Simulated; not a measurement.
The compound is TaSe2 (1T sheet).

The cell holds 3 atoms: 1 Ta and 2 Se. Cell: a = 3.530 Å, b = 3.530 Å, c = 29.947 Å, α = 90.0°, β = 90.0°, γ = 120.0°. Vacuum lies along c.

```xyz
3
Lattice="0.0000 2.4960 2.4960 2.4960 -2.4960 0.0000 17.2899 17.2899 -17.2899" Properties=species:S:1:pos:R:3
Ta    5.5060    5.5060   -5.5060
Se    8.1114    5.6154   -5.6154
Se    5.3966    5.3966   -2.9006
```

The structure was relaxed with PBE. The structure was generated from a model, not taken from a measurement. The runs that relaxed it are not among those shown. The program's search for lower electronic states was switched off, so nothing shows that the state found is the lowest. Spin-orbit coupling is left out unless a run names it. PAW set soft_2, made with PBE.

A constrained-RPA run (non-magnetic PBE; Ta t2g + anion p, bands v7 to c2, 6×6×1 mesh, medium accuracy) builds 9 functions on bands 8.8 eV wide, with 13.0 electrons in the window. The bare on-site interaction is 11.5 eV and the bare J 0.46 eV.

Q: Estimate U, U′ and J.

On the Ta t2g shell, U = 4.35 eV (38 % of the bare value), U′ = 3.62 eV, J = 0.34 eV.

The parent state is non-magnetic and the interaction static (zero frequency); U depends on the window and the orbitals, so it belongs to this model alone. Spin-orbit coupling, which is strong for atoms this heavy, is left out. A window that holds the anion p bands defines a model with explicit ligands; its U belongs to that model and is not the U of DFT+U.

Run time: 9.4 min on 4 threads of Arm Neoverse V1, shared host (SCF and constrained RPA, PBE, TaSe2, 3 atoms, k-mesh 12×12×1, cutoff 420 eV, screening k-mesh 6×6×1).

[Paths, hosts, dates, memory and timing lines, banners, echoed tables and standing remarks are left out of the program output.]

[Logs are printed without paths, hosts, clocks, repeated set-up lines and the standing remarks that a program may print on its own settings, such as how far it seeks lower states.]

[Runs of the session that timed out or met a known fault of the program may be left out.]

[Hosts, paths, dates, database ids (printed as entryN), source tags and the programs' standing remarks are cut or masked in the printed files.]
